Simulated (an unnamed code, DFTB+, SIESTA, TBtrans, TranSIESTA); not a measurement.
# Green-function transport: Ag chain with one bond drawn out by 0.8 Å, part 2 of 3

Aim: how much does the transmission of Ag chain with one bond drawn out by 0.8 Å hang on the level of theory, and what does each level cost? The current runs along the third cell vector; the first and last atoms are layers of the leads.

SIESTA 5.4.2, TranSIESTA 5.4.2, TBtrans 5.4.2, the unnamed code and DFTB+ 25.1 with libNEGF; PBE, numerical atomic orbitals (DZP), PseudoDojo norm-conserving files converted to PSML; other levels are named step by step (the session's first sound run).

So far, transmission at the Fermi level: step 4 (T(E) at 0 V, case PBE, DZP) 0.824; step 5 (unnamed code, PBE, case plane waves) 0.840. Also open channels of the lead: step 4 1.000.

### Step 7. Transmission and current under bias, case PBE, DZP, bias 0.5 V

This step: PBE, numerical atomic orbitals (DZP), PseudoDojo norm-conserving files converted to PSML; open system by non-equilibrium Green functions (TBtrans 5.4.2).

The transmission is formed anew from the Hamiltonian under bias, and the current is its integral weighted by the difference of the leads' Fermi functions.

TBT.fdf

```
TS.Voltage 0.5 eV
%block TBT.k
  1 0 0 0.0
  0 1 0 0.0
  0 0 1 0.0
%endblock TBT.k
%block TBT.Contour.line
  from -2.0125 eV to 2.0125 eV
  delta 0.025 eV
  method mid-rule
%endblock TBT.Contour.line
TBT.T.Bulk true
TBT.DOS.Gf true
TBT.T.Eig 3
TBT.Elecs.Eta 0.0001 eV
TBT.DOS.A true
TBT.Current.Orb true
%include DEV.fdf
```

Command:

```bash
> OMP_NUM_THREADS=1 tbtrans TBT.fdf > dzp.tbt0.5.out
```

Numbers from this step:

```
transmission at the Fermi level : 0.8151
current                         : 3.14e-5 A, both spins
```

One spin; bias 0.5 V; set to 0 where a lead has no channel. The transmission by energy, zero at the mean Fermi level:

energy (eV), transmission and a bar:
```
   -2.000      0.448 ##############
   -1.900      0.519 #################
   -1.800      0.232 #######
   -1.725      0.371 ############
   -1.700      0.000 
   -1.600      0.000 
   -1.500      0.000 
   -1.400      0.000 
   -1.300      0.002 
   -1.200      0.000 
   -1.100      0.000 
   -1.000      0.000 
   -0.900      0.000 
   -0.800      0.567 ##################
   -0.700      0.586 ###################
   -0.600      0.635 ####################
   -0.500      0.680 ######################
   -0.400      0.716 #######################
   -0.300      0.748 ########################
   -0.200      0.774 #########################
   -0.100      0.797 ##########################
    0.000      0.815 ##########################
    0.100      0.830 ###########################
    0.200      0.841 ###########################
    0.300      0.850 ###########################
    0.400      0.856 ############################
    0.500      0.861 ############################
    0.600      0.865 ############################
    0.700      0.869 ############################
    0.800      0.872 ############################
    0.900      0.875 ############################
    1.000      0.879 ############################
    1.100      0.882 ############################
    1.200      0.887 ############################
    1.300      0.891 #############################
    1.400      0.896 #############################
    1.500      0.902 #############################
    1.600      0.907 #############################
    1.700      0.913 #############################
    1.800      0.920 ##############################
    1.900      0.927 ##############################
    2.000      0.933 ##############################
```

The current is 31.4 μA for both spins, so I/V is 0.811 G0. TBtrans prints one spin, half of that. By hand: Landauer's sum over the window from -0.25 to 0.25 eV: T at five even points is 0.761, 0.791, 0.815, 0.833, 0.846, Simpson's rule gives a mean of 0.811, and I ≈ 77.48 µS × 0.811 × 0.5 V = 31.4 μA, with sharp Fermi edges.

### Step 8. Self-consistent junction under bias, bias 1 V

This step: PBE, numerical atomic orbitals (DZP), PseudoDojo norm-conserving files converted to PSML; open system by non-equilibrium Green functions (TranSIESTA 5.4.2).

The bias moves on to 1 V from the last converged density.

DEV.fdf

```
SystemLabel DEV
NumberOfAtoms 10
NumberOfSpecies 1
%block ChemicalSpeciesLabel
  1 47 Ag
%endblock ChemicalSpeciesLabel
LatticeConstant 1.0 Ang
%block LatticeVectors
  9.000000 0.000000 0.000000
  0.000000 9.000000 0.000000
  0.000000 0.000000 27.400000
%endblock LatticeVectors
AtomicCoordinatesFormat Ang
%block AtomicCoordinatesAndAtomicSpecies
  4.500000 4.500000 1.330000 1
  4.500000 4.500000 3.990000 1
  4.500000 4.500000 6.650000 1
  4.500000 4.500000 9.310000 1
  4.500000 4.500000 11.970000 1
  4.500000 4.500000 15.430000 1
  4.500000 4.500000 18.090000 1
  4.500000 4.500000 20.750000 1
  4.500000 4.500000 23.410000 1
  4.500000 4.500000 26.070000 1
%endblock AtomicCoordinatesAndAtomicSpecies
XC.Functional GGA
XC.Authors PBE
PAO.BasisSize DZP
PAO.EnergyShift 0.01 Ry
PAO.SplitNorm 0.15
Mesh.Cutoff 300 Ry
ElectronicTemperature 300 K
Spin non-polarized
MaxSCFIterations 120
SCF.MustConverge true
SCF.DM.Tolerance 0.002
SCF.H.Tolerance 0.03 eV
TS.SCF.DM.Tolerance 0.0001
TS.SCF.H.Tolerance 3.675e-04 Ry
SCF.Mixer.Method Pulay
SCF.Mixer.Weight 0.1
SCF.Mixer.History 4
WriteMullikenPop 1
%block kgrid.MonkhorstPack
  1 0 0 0.0
  0 1 0 0.0
  0 0 6 0.0
%endblock kgrid.MonkhorstPack
%block TS.Elecs
  Left
  Right
%endblock TS.Elecs
%block TS.Elec.Left
  HS ELEC.TSHS
  DM-init bulk
  chemical-potential Left
  semi-inf-direction -A3
  electrode-position 1
  bulk true
  Eta 0.0001 eV
  Out-of-core true
  tbt.Out-of-core false
%endblock TS.Elec.Left
%block TS.Elec.Right
  HS ELEC.TSHS
  DM-init bulk
  chemical-potential Right
  semi-inf-direction +A3
  electrode-position end -1
  bulk true
  Eta 0.0001 eV
  Out-of-core true
  tbt.Out-of-core false
%endblock TS.Elec.Right
%block TS.ChemPots
  Left
  Right
%endblock TS.ChemPots
%block TS.ChemPot.Left
  mu V/2
  contour.eq
    begin
      C-Left
      T-Left
    end
%endblock TS.ChemPot.Left
%block TS.Contour.C-Left
  part circle
  from -110.0 eV + V/2 to -10 kT + V/2
  points 40
  method g-legendre
%endblock TS.Contour.C-Left
%block TS.Contour.T-Left
  part tail
  from prev to inf
  points 10
  method g-fermi
%endblock TS.Contour.T-Left
%block TS.ChemPot.Right
  mu -V/2
  contour.eq
    begin
      C-Right
      T-Right
    end
%endblock TS.ChemPot.Right
%block TS.Contour.C-Right
  part circle
  from -110.0 eV - V/2 to -10 kT - V/2
  points 40
  method g-legendre
%endblock TS.Contour.C-Right
%block TS.Contour.T-Right
  part tail
  from prev to inf
  points 10
  method g-fermi
%endblock TS.Contour.T-Right
TS.Elecs.Neglect.Principal true
TS.Contours.Eq.Pole 2.5 eV
%block TS.Contours.nEq
  neq
%endblock TS.Contours.nEq
%block TS.Contour.nEq.neq
  part line
  from -|V|/2 - 5 kT to |V|/2 + 5 kT
  delta 0.02 eV
  method mid-rule
%endblock TS.Contour.nEq.neq
Diag.ParallelOverK true
SaveElectrostaticPotential true
DM.UseSaveDM true
SolutionMethod transiesta
TS.Voltage 1.0 eV
TS.SCF.dQ.Converge false
TS.Contours.nEq.Eta 0.005 eV
```

Command:

```bash
> OMP_NUM_THREADS=1 siesta DEV.fdf > dzp.scf1.out
```

Numbers from this step:

| Item | Value |
| --- | --- |
| excess charge of the open region | -0.0383 e |

Electrostatic, mean over the points within 1.5 Å of the atoms' projections. Table of potential energy less that at 0 V, bias 1 V by z:

```tsv
z (Å)	potential energy less that at 0 V, bias 1 V (eV)
0	0.500
1	0.472
2	0.442
3	0.412
4	0.383
5	0.357
6	0.343
7	0.348
8	0.246
9	0.0633
10	0.0453
11	0.118
12	0.113
13	0.0290
14	-0.175
15	-0.314
16	-0.274
17	-0.157
18	-0.158
19	-0.280
20	-0.417
21	-0.430
22	-0.407
23	-0.409
24	-0.424
25	-0.444
26	-0.467
27	-0.493
```

The open region is not held to a fixed charge; it ends 0.038 electron under neutrality, which can shift levels. Over a third of the bias falls in the electrode layers or within 2 Å of them; a longer scattering region was not tried.

### Step 9. Transmission and current under bias, case PBE, DZP, bias 1 V

This step: PBE, numerical atomic orbitals (DZP), PseudoDojo norm-conserving files converted to PSML; open system by non-equilibrium Green functions (TBtrans 5.4.2).

TBT.fdf, as its differences from that of step 7:

```diff
@@ -1,2 +1,2 @@
-TS.Voltage 0.5 eV
+TS.Voltage 1.0 eV
 %block TBT.k
```

Command:

```bash
> OMP_NUM_THREADS=1 tbtrans TBT.fdf > dzp.tbt1.out
```

One spin; bias 1 V; set to 0 where a lead has no channel. Table of transmission by energy, zero at the mean Fermi level:

```tsv
energy (eV)	transmission
-2.000	0.215
-1.800	0
-1.600	0.00130
-1.400	0.00624
-1.200	0.00784
-1.000	0.00859
-0.800	0
-0.600	0.157
-0.400	0.579
-0.200	0.686
0.000	0.779
0.200	0.843
0.400	0.875
0.600	0.887
0.800	0.890
1.000	0.891
1.200	0.894
1.400	0.900
1.600	0.909
1.800	0.919
2.000	0.932
```

The current is 58.1 μA for both spins, so I/V is 0.750 G0. TBtrans prints one spin, half of that.

### Step 10. Current against voltage, case PBE, DZP

This step: PBE, numerical atomic orbitals (DZP), PseudoDojo norm-conserving files converted to PSML; open system by non-equilibrium Green functions (SIESTA post-processed).

The currents of all voltages are gathered, beside the estimate that a fixed zero-bias T(E) would give.

Table of current through one cell, both spins by bias:

```tsv
bias (V)	self-consistent (μA)	from the zero-bias transmission (μA)
0.000	0	0
0.500	31.4	31.8
1.000	58.1	62.8
```

### Step 11. The junction at zero bias, case basis SZP

This step: PBE, numerical atomic orbitals (SZP), PseudoDojo norm-conserving files converted to PSML; open system by non-equilibrium Green functions (TranSIESTA 5.4.2).

Changed here: basis SZP. A smaller basis is cheaper as a rule and a larger one more complete; the conductance shows what that is worth. The electrode was run again at this level first.

DEV.fdf, as its differences from that of step 8:

```diff
@@ -27,3 +27,3 @@
 XC.Authors PBE
-PAO.BasisSize DZP
+PAO.BasisSize SZP
 PAO.EnergyShift 0.01 Ry
@@ -33,3 +33,3 @@
 Spin non-polarized
-MaxSCFIterations 120
+MaxSCFIterations 200
 SCF.MustConverge true
@@ -38,6 +38,6 @@
 TS.SCF.DM.Tolerance 0.0001
-TS.SCF.H.Tolerance 3.675e-04 Ry
+TS.SCF.H.Tolerance 2.205e-04 Ry
 SCF.Mixer.Method Pulay
 SCF.Mixer.Weight 0.1
-SCF.Mixer.History 4
+SCF.Mixer.History 10
 WriteMullikenPop 1
@@ -133,3 +133,3 @@
 SolutionMethod transiesta
-TS.Voltage 1.0 eV
+TS.Voltage 0 eV
 TS.SCF.dQ.Converge false
```

Command:

```bash
> OMP_NUM_THREADS=1 siesta DEV.fdf > szp.scf0.out
```

Numbers from this step:

| Item | Value |
| --- | --- |
| orbitals | 130 |
| excess charge of the open region | -0.0296 e |

The open region is not held to a fixed charge; it ends 0.030 electron under neutrality, which is small.

### Step 12. Transmission at zero bias, case basis SZP

This step: PBE, numerical atomic orbitals (SZP), PseudoDojo norm-conserving files converted to PSML; open system by non-equilibrium Green functions (TBtrans 5.4.2).

TBT.fdf, as its differences from that of step 9:

```diff
@@ -1,2 +1,2 @@
-TS.Voltage 1.0 eV
+TS.Voltage 0 eV
 %block TBT.k
```

Command:

```bash
> OMP_NUM_THREADS=1 tbtrans TBT.fdf > szp.tbt0.out
```

One spin; set to 0 where a lead has no channel. The transmission by energy, zero at the Fermi level:

energy (eV), transmission and a bar:
```
   -2.000      0.455 ##############
   -1.900      0.473 ###############
   -1.800      0.484 ###############
   -1.725      0.655 ####################
   -1.700      0.550 #################
   -1.600      0.503 ################
   -1.500      0.520 ################
   -1.400      0.550 #################
   -1.300      0.593 ##################
   -1.250      0.602 ###################
   -1.200      0.508 ################
   -1.100      0.179 ######
   -1.000      0.000 
   -0.900      0.055 ##
   -0.800      0.270 ########
   -0.700      0.466 ##############
   -0.600      0.611 ###################
   -0.500      0.707 ######################
   -0.400      0.768 ########################
   -0.300      0.806 #########################
   -0.200      0.830 ##########################
   -0.100      0.845 ##########################
    0.000      0.855 ###########################
    0.100      0.862 ###########################
    0.200      0.867 ###########################
    0.300      0.871 ###########################
    0.400      0.875 ###########################
    0.500      0.878 ###########################
    0.600      0.882 ###########################
    0.700      0.886 ############################
    0.800      0.890 ############################
    0.900      0.895 ############################
    1.000      0.900 ############################
    1.100      0.905 ############################
    1.200      0.911 ############################
    1.300      0.917 ############################
    1.400      0.923 #############################
    1.500      0.930 #############################
    1.600      0.937 #############################
    1.700      0.944 #############################
    1.800      0.952 ##############################
    1.900      0.959 ##############################
    2.000      0.966 ##############################
```

The conductance is 0.855 G0, 3.7 % over that of the case PBE, DZP. At the Fermi level one eigenchannel carries it, with T = 0.85.

### Step 13. The source contact, case DFTB, mio with added files

This step: DFTB with the mio-1-1 Slater-Koster set and added files for Ag, Si, Ga or As, self-consistent charges, non-equilibrium Green functions with a Poisson solver (DFTB+ 25.1 with libNEGF).

Changed here: DFTB, mio with added files. A cheaper Hamiltonian on the same geometry shows what the approximation costs. DFTB+ wants the junction with two more principal layers on either side as contacts, as in geo.gen. Each contact's Hamiltonian, charges and Fermi level come from a bulk run of its two layers; for a wire the k-points stand on the first axis by the program's rule. The drain runs alike.

dftb_in.hsd

```
Geometry = GenFormat {
  <<< "geo.gen"
}
Transport {
  Device {
    AtomRange = 1 10
    FirstLayerAtoms = 1 4 8
  }
  Contact {
    Id = "source"
    AtomRange = 11 16
  }
  Contact {
    Id = "drain"
    AtomRange = 17 22
  }
  Task = ContactHamiltonian {
    ContactId = "source"
  }
}
Hamiltonian = DFTB {
  SCC = Yes
  SccTolerance = 1e-05
  MaxSccIterations = 250
  Mixer = Broyden {
    MixingParameter = 0.05
  }
  SlaterKosterFiles = Type2FileNames {
    Prefix = "skf/"
    Separator = "-"
    Suffix = ".skf"
  }
  MaxAngularMomentum {
    Ag = "d"
  }
  TruncateSKRange = {
    SKMaxDistance [Angstrom] = 5.8
    HardCutoff = Yes
  }
  Filling = Fermi {
    Temperature [K] = 300
  }
  KPointsAndWeights = SupercellFolding {
    24 0 0
    0 1 0
    0 0 1
    0.5 0.0 0.0
  }
}
ParserOptions {
  ParserVersion = 14
}
```

geo.gen

```
22 C
  Ag
   1 1     4.500000     4.500000     1.330000
   2 1     4.500000     4.500000     3.990000
   3 1     4.500000     4.500000     6.650000
   4 1     4.500000     4.500000     9.310000
   5 1     4.500000     4.500000    11.970000
   6 1     4.500000     4.500000    15.430000
   7 1     4.500000     4.500000    18.090000
   8 1     4.500000     4.500000    20.750000
   9 1     4.500000     4.500000    23.410000
  10 1     4.500000     4.500000    26.070000
  11 1     4.500000     4.500000    -6.650000
  12 1     4.500000     4.500000    -3.990000
  13 1     4.500000     4.500000    -1.330000
  14 1     4.500000     4.500000   -14.630000
  15 1     4.500000     4.500000   -11.970000
  16 1     4.500000     4.500000    -9.310000
  17 1     4.500000     4.500000    28.730000
  18 1     4.500000     4.500000    31.390000
  19 1     4.500000     4.500000    34.050000
  20 1     4.500000     4.500000    36.710000
  21 1     4.500000     4.500000    39.370000
  22 1     4.500000     4.500000    42.030000
```

Command:

```bash
> OMP_NUM_THREADS=1 dftb+ > mio11.source.out
```

Numbers from this step:

- Fermi energy: -4.531 eV

### Step 14. Transmission at zero bias, case DFTB, mio with added files

Changed here: DFTB, mio with added files. A cheaper Hamiltonian on the same geometry shows what the approximation costs. The hoppings are cut so that a layer touches its neighbours alone. The energy range is centred on the contact run's Fermi level.

dftb_in.hsd, as its differences from that of step 13:

```diff
@@ -11,2 +11,4 @@
     AtomRange = 11 16
+    Potential [eV] = 0
+    Temperature [K] = 300
   }
@@ -15,6 +17,6 @@
     AtomRange = 17 22
+    Potential [eV] = 0
+    Temperature [K] = 300
   }
-  Task = ContactHamiltonian {
-    ContactId = "source"
-  }
+  Task = UploadContacts {}
 }
@@ -42,7 +44,25 @@
   }
-  KPointsAndWeights = SupercellFolding {
-    24 0 0
-    0 1 0
-    0 0 1
-    0.5 0.0 0.0
+  Electrostatics = Poisson {
+    PoissonBox [Angstrom] = 14.00 14.00 27.40
+    MinimalGrid [Angstrom] = 0.5 0.5 0.5
+    PoissonAccuracy = 1e-6
+    SavePotential = Yes
+  }
+  Solver = GreensFunction {
+    Delta = 1e-05
+    ContourPoints = 20 20
+    LowestEnergy [eV] = -40.0
+    RealAxisStep [eV] = 0.02
+    EnclosedPoles = 3
+  }
+}
+Analysis {
+  TunnelingAndDos {
+    EnergyRange [eV] = -6.5306 -2.5306
+    EnergyStep [eV] = 0.025
+    Delta = 1e-05
+    Region {
+      Atoms = 4:7
+      Label = "channel"
+    }
   }
```

geo.gen is that of step 13.

Command:

```bash
> OMP_NUM_THREADS=1 dftb+ > mio11.v0.out
```

One spin. Transmission against energy, zero at the Fermi level:

```tsv
energy (eV)	transmission
-2.000	0
-1.900	0
-1.800	0
-1.700	0
-1.600	0
-1.500	0
-1.400	0
-1.300	0
-1.200	0
-1.100	0
-1.000	1.8e-12
-0.900	2.0e-6
-0.800	0.251
-0.700	0.529
-0.600	0.655
-0.500	0.708
-0.400	0.737
-0.300	0.757
-0.200	0.773
-0.100	0.787
0.000	0.800
0.100	0.813
0.200	0.826
0.300	0.838
0.400	0.850
0.500	0.862
0.600	0.874
0.700	0.885
0.800	0.896
0.900	0.906
1.000	0.916
1.100	0.925
1.200	0.935
1.300	0.944
1.400	0.952
1.500	0.960
1.600	0.968
1.700	0.975
1.800	0.982
1.900	0.988
2.000	0.993
```

The conductance is 0.800 G0, 2.9 % under that of the case PBE, DZP.

### Step 15. Transmission and current under bias, case DFTB, mio with added files, bias 0.5 V

dftb_in.hsd, as its differences from that of step 14:

```diff
@@ -11,3 +11,3 @@
     AtomRange = 11 16
-    Potential [eV] = 0
+    Potential [eV] = -0.25
     Temperature [K] = 300
@@ -17,3 +17,3 @@
     AtomRange = 17 22
-    Potential [eV] = 0
+    Potential [eV] = 0.25
     Temperature [K] = 300
@@ -57,2 +57,3 @@
   }
+  ReadInitialCharges = Yes
 }
```

geo.gen is that of step 14.

Command:

```bash
> OMP_NUM_THREADS=1 dftb+ > mio11.v0.5.out
```

One spin; bias 0.5 V. Transmission against energy, zero at the mean Fermi level:

```tsv
energy (eV)	transmission
-2.000	0
-1.900	0
-1.800	0
-1.700	0
-1.600	0
-1.500	0
-1.400	0
-1.300	0
-1.200	0
-1.100	2.2e-11
-1.000	2.5e-9
-0.900	6.8e-7
-0.800	4.0e-4
-0.700	7.1e-4
-0.600	0.915
-0.500	0.730
-0.400	0.686
-0.300	0.725
-0.200	0.779
-0.100	0.808
0.000	0.813
0.100	0.812
0.200	0.817
0.300	0.828
0.400	0.845
0.500	0.864
0.600	0.880
0.700	0.893
0.800	0.903
0.900	0.912
1.000	0.919
1.100	0.926
1.200	0.934
1.300	0.943
1.400	0.952
1.500	0.961
1.600	0.970
1.700	0.978
1.800	0.985
1.900	0.991
2.000	0.995
```

The current is 31.2 μA for both spins, so I/V is 0.804 G0. In DFTB+ a contact's Potential is electrostatic, so its electron level is E_F less that, and the printed current has the other sign. By hand: Landauer's sum over the window from -0.25 to 0.25 eV: T at five even points is 0.754, 0.803, 0.813, 0.813, 0.822, Simpson's rule gives a mean of 0.805, and I ≈ 77.48 µS × 0.805 × 0.5 V = 31.2 μA, with sharp Fermi edges.

### Step 16. Transmission and current under bias, case DFTB, mio with added files, bias 1 V

dftb_in.hsd, as its differences from that of step 15:

```diff
@@ -11,3 +11,3 @@
     AtomRange = 11 16
-    Potential [eV] = -0.25
+    Potential [eV] = -0.5
     Temperature [K] = 300
@@ -17,3 +17,3 @@
     AtomRange = 17 22
-    Potential [eV] = 0.25
+    Potential [eV] = 0.5
     Temperature [K] = 300
```

geo.gen is that of step 15.

Command:

```bash
> OMP_NUM_THREADS=1 dftb+ > mio11.v1.out
```

One spin; bias 1 V. Transmission against energy, zero at the mean Fermi level:

energy (eV), transmission and a bar:
```
   -2.000      0.000 
   -1.800      0.000 
   -1.600      0.000 
   -1.400      0.000 
   -1.200      0.000 
   -1.000      0.000 
   -0.800      0.000 
   -0.600      0.002 
   -0.400      0.007 
   -0.200      0.917 ############################
   -0.175      0.926 ############################
    0.000      0.810 ########################
    0.200      0.769 #######################
    0.400      0.849 ##########################
    0.600      0.918 ############################
    0.800      0.931 ############################
    1.000      0.927 ############################
    1.200      0.935 ############################
    1.400      0.957 #############################
    1.600      0.982 ##############################
    1.800      0.995 ##############################
    2.000      0.997 ##############################
```

The current is 54.7 μA for both spins, so I/V is 0.706 G0.

### Step 17. Current against voltage, case DFTB, mio with added files

Self-consistent under bias. The current through one cell, both spins by bias:

```tsv
bias (V)	current through one cell, both spins (μA)
0.000	0
0.500	31.2
1.000	54.7
```

[end of part 2 of 3]

[Logs are printed without paths, hosts, clocks, repeated set-up lines and the standing remarks that a program may print on its own settings, such as how far it seeks lower states.]

[Hosts, paths, dates, database ids (printed as entryN), source tags and the programs' standing remarks are cut or masked in the printed files.]
